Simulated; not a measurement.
**Twisted 1T-MgBr2 bilayer, 21.79° (42 atoms): cost and accuracy of settings**

Aim: see how far forces, energy and gap of twisted 1T-MgBr2 bilayer, 21.79° (42 atoms) move when the settings change, and what each change costs. A setting counts as converged where the r.m.s. difference of forces stays under 1 % of the r.m.s. force.

Main program and level: unnamed code; Kohn-Sham DFT, PBE+D3(BJ), PAW (set soft_2), plane waves.

**1. The starting structure**

The cell holds 42 atoms: 14 Mg and 28 Br. Its edges and angles: a = 10.107 Å, b = 10.107 Å, c = 21.120 Å, α = 90.0°, β = 90.0°, γ = 120.0°. It derives from MgBr2 (1T-MgBr2). 1T-MgBr2 (a = 3.82 Å) under 1T-MgBr2 (a = 3.82 Å), bilayer, commensurate cell of 7 unit cells a layer, twist 21.79 deg; facing planes 3.12 Å apart; 12 Å of vacuum; layers as built, displaced by a Gaussian of 0.01 Å. Regions: layer 1, 21 atoms (7 Mg and 14 Br); layer 2, 21 atoms (7 Mg and 14 Br). Vacuum lies along c.

Before any run, some limits are plain. The Brillouin zone is sampled at Γ only, in a cell whose shortest periodic width is 9 Å.

**2. Plane-wave single point**

The first run fixes the reference, at a cutoff of 420 eV.

File input.yaml:

```yaml
crystal:
  lattice:
    - [10.1068, 0.0, 0.0]
    - [-5.0534, 8.75275, 0.0]
    - [0.0, 0.0, 21.12]
  atoms:
    - { symbol: Mg, position: [0.99863, 0.99832, 0.35479] }
    - { symbol: Br, position: [0.19041, 0.23941, 0.42566] }
    - { symbol: Br, position: [0.2402, 0.04899, 0.2841] }
    - { symbol: Mg, position: [0.14548, 0.43048, 0.35488] }
    - { symbol: Br, position: [0.33161, 0.66551, 0.42669] }
    - { symbol: Br, position: [0.38159, 0.47447, 0.28342] }
    - { symbol: Mg, position: [0.28395, 0.85701, 0.35441] }
    - { symbol: Br, position: [0.47694, 0.0958, 0.42649] }
    - { symbol: Br, position: [0.5239, 0.90445, 0.284] }
    - { symbol: Mg, position: [0.4293, 0.28535, 0.35587] }
    - { symbol: Br, position: [0.61893, 0.5223, 0.42661] }
    - { symbol: Br, position: [0.66493, 0.33068, 0.28403] }
    - { symbol: Mg, position: [0.57185, 0.71595, 0.35493] }
    - { symbol: Br, position: [0.76228, 0.95373, 0.42543] }
    - { symbol: Br, position: [0.80872, 0.76043, 0.28424] }
    - { symbol: Mg, position: [0.71403, 0.14188, 0.35593] }
    - { symbol: Br, position: [0.90458, 0.37967, 0.42627] }
    - { symbol: Br, position: [0.95287, 0.18959, 0.28491] }
    - { symbol: Mg, position: [0.85566, 0.57051, 0.35442] }
    - { symbol: Br, position: [0.05018, 0.81217, 0.42639] }
    - { symbol: Br, position: [0.09742, 0.62091, 0.28439] }
    - { symbol: Mg, position: [0.55992, 0.21272, 0.64452] }
    - { symbol: Br, position: [0.79644, 0.40296, 0.71571] }
    - { symbol: Br, position: [0.74879, 0.16369, 0.57409] }
    - { symbol: Mg, position: [0.4147, 0.49513, 0.64455] }
    - { symbol: Br, position: [0.65279, 0.68709, 0.71649] }
    - { symbol: Br, position: [0.60635, 0.44717, 0.5736] }
    - { symbol: Mg, position: [0.70117, 0.92554, 0.64481] }
    - { symbol: Br, position: [0.93815, 0.11602, 0.71582] }
    - { symbol: Br, position: [0.89057, 0.87764, 0.57526] }
    - { symbol: Mg, position: [0.98627, 0.35381, 0.6448] }
    - { symbol: Br, position: [0.2241, 0.54379, 0.71631] }
    - { symbol: Br, position: [0.17671, 0.30622, 0.57335] }
    - { symbol: Mg, position: [0.84231, 0.63862, 0.64448] }
    - { symbol: Br, position: [0.0816, 0.82945, 0.71545] }
    - { symbol: Br, position: [0.03355, 0.59054, 0.57443] }
    - { symbol: Mg, position: [0.12796, 0.06781, 0.64405] }
    - { symbol: Br, position: [0.36656, 0.25657, 0.7157] }
    - { symbol: Br, position: [0.31754, 0.01856, 0.57338] }
    - { symbol: Mg, position: [0.27304, 0.78182, 0.64469] }
    - { symbol: Br, position: [0.5108, 0.97337, 0.71638] }
    - { symbol: Br, position: [0.4623, 0.73428, 0.57377] }
kpoints:
  mp_grid: { grid: [1, 1, 1] }
hamiltonian:
  xc: pbe
  dispersion: d3bj
scf:
  occupations: { method: fixed }
output:
  forces: true
  populations: true
  dos:
    method: { smearing: { sigma: 0.1 } }
    de: 0.1
    projected:
      site_lists:
        Br: [Br]
        Mg: [Mg]
        layer_1: [0, 1, 2, 3, 4, 5, 6, 7, 8, 9, 10, 11, 12, 13, 14, 15, 16, 17, 18, 19, 20]
        layer_2: [21, 22, 23, 24, 25, 26, 27, 28, 29, 30, 31, 32, 33, 34, 35, 36, 37, 38, 39, 40, 41]
  eigenvalues: true
  write_density: true
  write_potential: true
  volumetric_format: npy
```

On the command line:

```bash
$ dft run input.yaml --threads 4 --pin off --max-ram 8192MiB --backend cpu --events-out ev --progress --plain --runs-dir out
```

Numbers of over 12 decimals in the logs are rounded to 6 here.

Output:

```text
Engine: dft, x86_64-unknown-linux-gnu
Pseudopotentials: kind: paw
Pseudopotential: Mg, paw, valence charge 10, recommended cutoff 420 eV (normal), Mg.paw
Pseudopotential: Br, paw, valence charge 7, recommended cutoff 420 eV (normal), Br.paw
[... 5 lines on functional and potentials left out ...]
Crystal: 42 atoms, lattice volume = 1868.324 Å³
Basis set: ecut = 420 eV, 36491 PW (Γ), exchange–correlation on 144×144×288 points (8 copies of the dense FFT grid, shifted against one another)
Bands: 210, of which v1, the nominal top of the filled ones, is band 168 counted from 1 (167 counted from 0)
Symmetry: 1 space group operations
Space group: P1 (ITA 1), of the structure as read, at distance tolerance 1.2e-4 Å
k-points: 1
[... 5 lines on functional and potentials left out ...]
Initial density: superposition of atomic densities (neutral atoms: chi_scale 0, normalization atom), corrected by the library's trained network
Initial wavefunctions: pseudopotential atomic-orbital guess
Functional: x = pbe(κ = 0.804, μ = 0.219515), c = pbe(β = 0.066725)
SCF iter   1: F=—  HF=-104934.106124 eV  |F-HF|=—  |Δ(HF+E_count)|=         —  Δρ=5.61e-4  dr2=5.25e-3  ethr=1.77e-3  ⟨swp⟩=5.0  Hψ=835  notcnv=0  defer=38
preconditioner: auto → Resta (q_TF=auto, 2.050 Å⁻¹)  ε∞=2.2  [insulator: Δε(μ)=4.627 eV  Ē_g=11.630 eV  n_scr=270 (ndim 8)  ℏωp=12.9 eV  f_vac=0.418  ε∞_Penn≈2.2  vacuum switching on, ρ_ref=9.8e-3 e/Å³]
SCF iter   2: F=—  HF=-104934.104673 eV  |F-HF|=—  |Δ(HF+E_count)|=   1.45e-3  Δρ=2.71e-4  dr2=1.21e-3  ethr=1.56e-6  ⟨swp⟩=3.0  Hψ=498  notcnv=0  defer=40
SCF iter   3: F=—  HF=-104934.105659 eV  |F-HF|=—  |Δ(HF+E_count)|=   9.86e-4  Δρ=7.88e-5  dr2=2.04e-4  ethr=3.61e-7  ⟨swp⟩=2.0  Hψ=289  notcnv=0  defer=40
SCF iter   4: F=—  HF=-104934.105687 eV  |F-HF|=—  |Δ(HF+E_count)|=   2.87e-5  Δρ=2.51e-5  dr2=1.15e-5  ethr=6.06e-8  ⟨swp⟩=2.0  Hψ=261  notcnv=0  defer=40
SCF iter   5: F=—  HF=-104934.106098 eV  |F-HF|=—  |Δ(HF+E_count)|=   4.10e-4  Δρ=5.80e-6  dr2=1.64e-6  ethr=3.42e-9  ⟨swp⟩=2.0  Hψ=311  notcnv=0  defer=40
SCF iter   6: F=—  HF=-104934.106098 eV  |F-HF|=—  |Δ(HF+E_count)|=   9.23e-8  Δρ=2.07e-6  dr2=1.02e-7  ethr=4.87e-10  ⟨swp⟩=2.0  Hψ=279  notcnv=0  defer=40
SCF iter   7: F=-104934.106098 eV  HF=-104934.106098 eV  |F-HF|=5.03e-9  |Δ(HF+E_count)|=   1.37e-7  Δρ=4.70e-7  dr2=4.81e-9  ethr=2.98e-11  ⟨swp⟩=30.0  Hψ=2374  notcnv=0
SCF 1 converged in 7 iterations: F = -104934.106098 eV  dr2 = 4.81e-9
  greatest PAW one-centre occupation: 1.000 electrons in one spin orbital (limit 2), on the Mg atom at site 15 (counted from 0), in its partial waves of l = 0
WARN: The output density's exchange-correlation potential varies sharply where the density is thin. Do not read a vacuum level from v_tot or v_xc, or from such a field of the output density. On a cell that repeats whose density bears no net charge and no dipole along the vacuum's axis use v_es (v_loc + v_h of the components); [...]
SCF converged after 7 iterations
Free energy (F): -104934.106098 eV
Harris-Foulkes:  -104934.106098 eV  (|F-HF|=5.03e-9)
Internal energy: -104934.106098 eV  (E = F + TS)
E sigma→0 (E₀):  -104934.106098 eV
Fermi energy:    -1.321568 eV
--- Per-component energies (eV) ---
  E_band       = -6967.174107
  E_kinetic    = 4826.616402
  E_local      = -117494.658726  (includes V_loc(G=0)·N_el)
  E_nonlocal   = 3306.912340
  E_hartree    = 53284.414169
  E_xc         = -7828.267594
  E_vxc        = -3444.889885  (∫ρ·V_xc dr)
  E_paw        = -67006.188404  (= ΣΔE_a)
  E_vpaw       = -729.977366  (= ΣTr[D̂ρ^β])
  E_aug_tail   = -0.000095  (compensation charges beyond the density's cutoff)
  E_ewald      = 25986.798451
  E_disp       = -9.732641  (pairwise vdW)
  E_smearing   = -0.000000  (= −TS)
  E_closure    = -0.000000  (closes the sum)
  Σ components = -104934.106098   (vs F -104934.106098, Δ=0.00e0)
--- Forces (eV/Å), atoms counted from 1 ---
  atom   1  Mg     0.09747216     0.09114015     0.01427793
  atom   2  Br     0.13219972    -0.17342228    -0.36695340
  atom   3  Br    -0.05282465    -0.04894435    -0.11696849
  atom   4  Mg    -0.03090436    -0.05607698     0.00216191
  atom   5  Br    -0.06105421    -0.00948915    -0.28429500
  atom   6  Br    -0.01254853     0.08005159    -0.03491149
  atom   7  Mg     0.09755758     0.05194280     0.08732413
  atom   8  Br     0.09873513    -0.00664310    -0.12409043
  atom   9  Br    -0.01182710    -0.00452683    -0.08371950
  atom  10  Mg    -0.04751578     0.00590622    -0.03200093
  atom  11  Br    -0.07871729     0.24860625    -0.48883076
  atom  12  Br     0.05535822     0.06583782    -0.09277184
  atom  13  Mg    -0.02877925    -0.14321183     0.02989140
  atom  14  Br    -0.00821182    -0.09658560     0.12298581
[...]
atom  41  Br    -0.01276823     0.00405904     0.00953821
  atom  42  Br     0.17147596     0.07512472     0.22446516
  max |Σ_I F_I| component: 1.64e-5 eV/Å
--- Band table (eV) ---
  k-point 0: bands = ["-75.6671", "-75.6539", "-75.6219", "-75.6157", [... 194 levels ...], "6.3945", "6.4167", "6.4372", "6.4830", "6.5252", "6.5688", "6.5728", "6.6232", "6.6577", "6.6586", "6.7482", "6.7772"]
--- Löwdin populations: 42 sites ---
  site symbol       q [e]
     0     Mg      8.5899
     1     Br      7.6103
     2     Br      7.6131
[...]
41     Br      7.6095
  spilling = 0.007782 (of n_electrons = 336.000000)
```

Elapsed: 3.9 s, on 4 threads of AMD EPYC 9R45, shared host; peak memory 1.6 GiB; 14 s of CPU time.

The program notes that the exchange-correlation potential is rough where the density is thin.

Read from the output:

```yaml
free_energy: -104934.1061 eV
free_energy_per_atom: -2498.4311 eV/atom
scf_cycles: 7
r_m_s_force_component: 0.1107 eV/Å
longest_force: 0.554 eV/Å
fermi_energy: -1.322 eV
spacing_of_highest_filled_and_lowest_empty_level: 4.637 eV
potential_in_mid_vacuum_over_the_fermi_level: 7.244 eV
potential_4p5_a_over_the_upper_face: 7.253 eV
potential_4p5_a_under_the_lower_face: 7.233 eV
spilling_of_the_projection: 0.007782
```

The r.m.s. force component of 0.11 eV/Å sets the scale for the differences below.

**3. Isolated slab (cell lengthened by the program)**

Periodic images along the normal couple through the vacuum; this run cuts them off.

input.yaml, as its differences from that of step 2:

```diff
@@ -7,2 +7,3 @@
     [... the 42 atom lines of step 2 ...]
+  periodic: [true, true, false]
 kpoints:
```

Output:

```text
Warning: crystal.periodic: the lattice vector that does not repeat stood 0.000° off the slab's normal, 21.120 Å along it as the deck builds it. The run solves the slab on a vector along the normal, 42.093 Å long, with every atom where it was (on the deck's vector they left 11.97 Å outside them, and the widest stretch free of ions among them is 3.10 Å). [...]
crystal.periodic: the lattice vector that does not repeat stood 0.000° off the slab's normal, 21.120 Å along it as the deck builds it. The run solves the slab on a vector along the normal, 42.093 Å long, with every atom where it was (on the deck's vector they left 11.97 Å outside them, [...]
[...]
Crystal: 42 atoms, lattice volume = 3723.632 Å³
Basis set: ecut = 420 eV, 72813 PW (Γ), exchange–correlation on 144×144×576 points (8 copies of the dense FFT grid, shifted against one another)
Bands: 210, of which v1, the nominal top of the filled ones, is band 168 counted from 1 (167 counted from 0)
Symmetry: 1 space group operations
[...]
k-points: 1
[...]
SCF iter   1: F=—  HF=-104934.051937 eV  |F-HF|=—  |Δ(HF+E_count)|=         —  Δρ=3.78e-4  dr2=5.26e-3  ethr=1.77e-3  ⟨swp⟩=6.0  Hψ=854  notcnv=0  defer=40
[...]
SCF iter   7: F=—  HF=-104934.075661 eV  |F-HF|=—  |Δ(HF+E_count)|=   1.88e-6  Δρ=5.83e-6  dr2=2.65e-6  ethr=2.65e-9  ⟨swp⟩=3.0  Hψ=279  notcnv=0  defer=40
SCF iter   8: F=-104934.075661 eV  HF=-104934.075661 eV  |F-HF|=1.42e-8  |Δ(HF+E_count)|=   7.49e-7  Δρ=6.14e-7  dr2=2.84e-8  ethr=2.98e-11  ⟨swp⟩=40.0  Hψ=3195  notcnv=0
SCF 1 converged in 8 iterations: F = -104934.075661 eV  dr2 = 2.84e-8
[...]
SCF converged after 8 iterations
Free energy (F): -104934.075661 eV
[...]
Internal energy: -104934.075661 eV  (E = F + TS)
E sigma→0 (E₀):  -104934.075661 eV
Fermi energy:    -7.242374 eV
[...]
Σ components = -104934.075661   (vs F -104934.075661, Δ=0.00e0)
--- Forces (eV/Å), atoms counted from 1 ---
  atom   1  Mg     0.09748793     0.09115417     0.01757261
  atom   2  Br     0.13219721    -0.17341472    -0.36830887
  atom   3  Br    -0.05280324    -0.04895486    -0.11812984
  atom   4  Mg    -0.03091118    -0.05606758     0.00546662
[...]
atom  42  Br     0.17148684     0.07512160     0.22285042
  max |Σ_I F_I| component: 1.58e-5 eV/Å
--- Band table (eV) ---
[...]
° read free of the cell's end (the report's vacuum.weakly_bound_levels)
--- Löwdin populations: 42 sites ---
  site symbol       q [e]
     0     Mg      8.5899
     1     Br      7.6102
     2     Br      7.6133
[...]
41     Br      7.6097
  spilling = 0.007782 (of n_electrons = 336.000000)
```

Wall time 9.5 s (4 threads); peak memory 2.9 GiB.

The program notes that it set the height of the cell itself.

Forces differ from the reference by 1.3 meV/Å r.m.s., 1.1 % of their size; the energy by +0.72 meV/atom.

Numbers from this run:

```yaml
free_energy: -104934.0757 eV
free_energy_per_atom: -2498.4304 eV/atom
scf_cycles: 8
r_m_s_force_component: 0.1108 eV/Å
longest_force: 0.5552 eV/Å
fermi_energy: -7.242 eV
spacing_of_highest_filled_and_lowest_empty_level: 4.637 eV
potential_4p5_a_over_the_upper_face: 7.283 eV
potential_4p5_a_under_the_lower_face: 7.201 eV
spilling_of_the_projection: 0.007782
```

Length of the force by element:

```tsv
element	coordination	atoms	mean length of the force (eV/Å)	spread	least	most
Br	all	28	0.177	0.131	0.0154	0.555
Mg	all	14	0.112	0.0315	0.0558	0.153
```

Löwdin charges by element (they lack the spilled electrons, 0.062 e an atom on average):

```tsv
element	coordination	atoms	mean charge (e)	spread	least	most
Br	all	28	-0.611	0.0022	-0.615	-0.606
Mg	all	14	1.41	5.0e-4	1.41	1.41
```

By region:

```tsv
region	atoms	mean length of the force (eV/Å)
layer 1	21	0.168
layer 2	21	0.143
```

Density of states as counts of states in windows of 1 eV (from the Fermi level), total and the larger projections:

```tsv
from (eV)	to (eV)	total	Br p	layer 1	layer 2	Mg s	Br s
-18	-14	0.0	0.0	0.0	0.0	0.0	0.0
-14	-13	42.9	0.3	22.9	19.9	2.8	39.7
-13	-12	13.1	0.0	5.0	8.0	0.1	13.0
-12	-4	0.0	0.0	0.0	0.0	0.0	0.0
-4	-3	23.1	18.0	11.9	11.1	4.2	0.9
-3	-2	30.2	28.3	14.6	15.0	0.9	0.4
-2	-1	48.4	47.0	24.2	23.2	0.3	0.1
-1	0	63.8	63.0	31.1	32.0	0.1	0.1
0	1	2.5	2.5	1.1	1.4	0.0	0.0
1	4	0.0	0.0	0.0	0.0	0.0	0.0
4	5	2.0	0.3	1.0	0.9	1.2	0.4
```

With fixed occupations the program's Fermi level is the highest filled level; weight inside the gap is the broadening of levels at its edges.

The stored curve holds about 224 of the 336 electrons; the rest, give or take the few that broadening carries across the Fermi level, lie in deeper levels below its range.

The levels nearest the highest filled one (over half full), pooled over k-points and spins:

```tsv
level less the highest filled one (eV)	occupation
-0.149	2
-0.116	2
-0.1	2
-0.0678	2
-0.0205	2
0	2
4.64	0
5.22	0
5.93	0
5.99	0
6.00	0
6.01	0
```

Planar average of the electrostatic potential energy along the normal, with the Fermi level as zero, after a running mean with a triangular window 4 Å wide at its base:

```tsv
height (Å)	potential energy (eV)
0.0	7.20
1.2	7.20
2.3	7.20
3.7	6.81
4.8	3.27
6.0	-2.14
7.2	-3.76
8.3	-3.38
9.6	0.41
10.8	2.28
12.0	-1.77
13.2	-3.67
14.3	-3.40
15.6	0.17
16.8	5.39
18.0	7.21
19.1	7.28
20.3	7.28
21.6	7.28
22.8	7.28
24.0	7.28
25.1	7.28
26.3	7.28
27.6	7.28
28.8	7.28
30.0	7.28
31.1	7.26
32.3	7.22
33.6	7.20
34.8	7.20
36.0	7.20
37.1	7.20
38.3	7.20
39.6	7.20
40.8	7.20
41.9	7.20
```

**4. Cutoff 200 eV**

A lower cutoff means fewer plane waves; the question is what that does to the forces. It goes from 420 to 200 eV.

input.yaml, as its differences from that of step 3:

```diff
@@ -7,3 +7,2 @@
     [... the 42 atom lines of step 2 ...]
-  periodic: [true, true, false]
 kpoints:
@@ -17,5 +16,5 @@
   forces: true
-  populations: true
+  populations: intrinsic
   dos:
-    method: { smearing: { sigma: 0.1 } }
+    method: { smearing: { sigma: 0.15 } }
     de: 0.1
@@ -28,4 +27,3 @@
   eigenvalues: true
-  write_density: true
-  write_potential: true
-  volumetric_format: npy
+basis:
+  ecutwfc: "200 eV"
```

Output:

```text
Warning: basis.ecutwfc = 200 eV is below the records' recommended 420 eV, and the density's cutoff is lower with it unless basis.ecutrho_ratio is high enough to keep the records' density cutoff: compare with a run at a higher cutoff
[...]
Crystal: 42 atoms, lattice volume = 1868.324 Å³
Basis set: ecut = 200 eV, 12019 PW (Γ), exchange–correlation on 96×96×200 points (8 copies of the dense FFT grid, shifted against one another)
Bands: 210, of which v1, the nominal top of the filled ones, is band 168 counted from 1 (167 counted from 0)
Symmetry: 1 space group operations
[...]
k-points: 1
[...]
SCF iter   1: F=—  HF=-104885.291922 eV  |F-HF|=—  |Δ(HF+E_count)|=         —  Δρ=1.16e-2  dr2=7.13e-1  ethr=1.77e-3  ⟨swp⟩=6.0  Hψ=798  notcnv=0  defer=40
[...]
SCF iter   8: F=-104884.653607 eV  HF=-104884.653607 eV  |F-HF|=2.33e-10  |Δ(HF+E_count)|=   1.42e-8  Δρ=3.31e-7  dr2=2.88e-9  ethr=2.98e-11  ⟨swp⟩=3.0  Hψ=493  notcnv=0
SCF 1 converged in 8 iterations: F = -104884.653607 eV  dr2 = 2.88e-9
[...]
SCF converged after 8 iterations
Free energy (F): -104884.653607 eV
[...]
Internal energy: -104884.653607 eV  (E = F + TS)
E sigma→0 (E₀):  -104884.653607 eV
Fermi energy:    -1.377691 eV
[...]
--- Forces (eV/Å), atoms counted from 1 ---
  atom   1  Mg     0.10157401     0.09118105     0.01347667
  atom   2  Br     0.13538467    -0.18142740    -0.38559287
  atom   3  Br    -0.05532530    -0.04741407    -0.11135309
  atom   4  Mg    -0.03675566    -0.05682543    -0.00116120
  atom   5  Br    -0.06197947    -0.00678636    -0.29307152
  atom   6  Br    -0.01133351     0.08154814    -0.02705428
  atom   7  Mg     0.10287462     0.05589845     0.09778714
  atom   8  Br     0.09616093    -0.01123812    -0.12953065
  atom   9  Br    -0.01375881    -0.00377787    -0.07824530
  atom  10  Mg    -0.04745286     0.00825870    -0.03323907
  atom  11  Br    -0.08294307     0.25711531    -0.51336472
  atom  12  Br     0.05583179     0.06509174    -0.08522549
  atom  13  Mg    -0.02855796    -0.15126566     0.03292889
  atom  14  Br    -0.00709381    -0.10145813     0.11905620
[...]
atom  41  Br    -0.01281969     0.00525058     0.00124774
  atom  42  Br     0.17467499     0.07715194     0.23188120
  max |Σ_I F_I| component: 2.73e-4 eV/Å
--- Band table (eV) ---
[...]
--- intrinsic populations: 42 sites ---
  site symbol       q [e]
     0     Mg      8.5925
     1     Br      7.7033
     2     Br      7.7051
[...]
41     Br      7.7012
  spilling = 0.000000 (of n_electrons = 336.000000)
```

Elapsed: 1.5 s, on 4 threads; peak memory 0.76 GiB; 5.1 s of CPU time.

The program notes that the cutoff lies under the one recommended for these potentials.

Forces differ from the reference by 5.6 meV/Å r.m.s., 5.1 % of their size, far over a tolerance of 1 %; the energy by +1177 meV/atom and the gap by +0.17 eV. The setting is coarser than the default on purpose.

[end of part 1 of 3]

[Logs are printed without paths, hosts, clocks, repeated set-up lines and the standing remarks that a program may print on its own settings, such as how far it seeks lower states.]

[Hosts, paths, dates, database ids (printed as entryN), source tags and the programs' standing remarks are cut or masked in the printed files.]
